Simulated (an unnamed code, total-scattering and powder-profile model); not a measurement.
## Cell from a noisy scan: Cs2SrSi2

Simulated profile: kinematic lines, pseudo-Voigt shape with a Gaussian part from the instrument and a Lorentzian part 0.9λ/(D cos θ) + 4ε tan θ from the sample; no absorption or asymmetry.

Set-up: neutrons of λ = 1.909 Å; 5° to 90° in steps of 0.05°; instrument width H² = U tan²θ + V tan θ + W with U = 0.0886, V = -0.156, W = 0.121 deg²; strongest peak 3000 counts, Poisson noise, background 2 % of it at low angle. The phase is pure Cs2SrSi2. A made-up structure: cell and coordinates come from a PBEsol relaxation of a made-up starting structure. Peaks picked from the smoothed scan:

| 2θ (°) | height | FWHM (°) |
| --- | --- | --- |
| 28.334 | 19.1 | 0.373 |
| 31.430 | 6.7 | 0.390 |
| 32.661 | 2.5 | 0.384 |
| 35.728 | 100.0 | 0.373 |
| 42.832 | 20.6 | 0.431 |
| 43.764 | 5.5 | 0.240 |
| 46.866 | 39.0 | 0.372 |
| 55.108 | 10.1 | 0.209 |
| 55.685 | 22.1 | 0.407 |
| 56.364 | 19.1 | 0.294 |
| 57.493 | 4.3 | 0.347 |
| 58.563 | 2.1 | 0.348 |
| 65.387 | 23.5 | 0.447 |
| 68.448 | 21.3 | 0.485 |
| 71.711 | 7.7 | 0.372 |
| 75.675 | 13.2 | 0.211 |
| 76.249 | 23.9 | 0.363 |
| 78.192 | 6.1 | 0.371 |
| 79.664 | 48.6 | 0.367 |
| 84.650 | 14.3 | 0.816 |

Picked widths are read at half the prominence, so those of peaks with close neighbours or at the end of the range are artefacts.

Q: What cell do the peaks give, and how far can it be trusted?

On tetragonal axes (1/d² = (h² + k²)/a² + l²/c²) the peaks free of neighbours at other d are 28.334° = 004, 31.430° = 103, 32.661° = 110, 35.728° = 112, 46.866° = 200, 57.493° = 213, 58.563° = 008, 71.711° = 109, 79.664° = 312. Least squares on the picked positions gives a = 4.8004 Å, c = 15.6001 Å, r.m.s. 0.0239° in 2θ. The other picked peaks are weak, overlap or lie at the end of the range, and are left out of the fit.

The simulation used a = 4.8001 Å, c = 15.5975 Å in I4/mmm, with crystallites of 100 nm and microstrain 0.0005; 31 lines above 0.2 % of the strongest lie in the range and 20 maxima were picked. The fitted edges miss the true ones by up to 0.0027 Å.

All indices obey h+k+l=2n, so the lattice is body-centred (I). The space group sets no further condition on zones or rows. Absences alone leave I4, I-4, I4/m, I422, I4mm, I-4m2, I-42m and I4/mmm; intensities must choose among them. The listed lines don't settle it: they also obey conditions that the true group lacks (for one, 00l: l=4n), since the lines that break them are weak, overlapped or out of range. Groups such as I4_1 and I4_122, each with conditions of its own, can't be excluded from this list.

The run (unnamed code, cell relaxation, PBEsol, Cs2SrSi2, 5 atoms, k-mesh 7×7×7, cutoff 420 eV) took 43 s on 4 threads of Arm Neoverse V1, shared host.

[A formula made up here can match a known compound.]
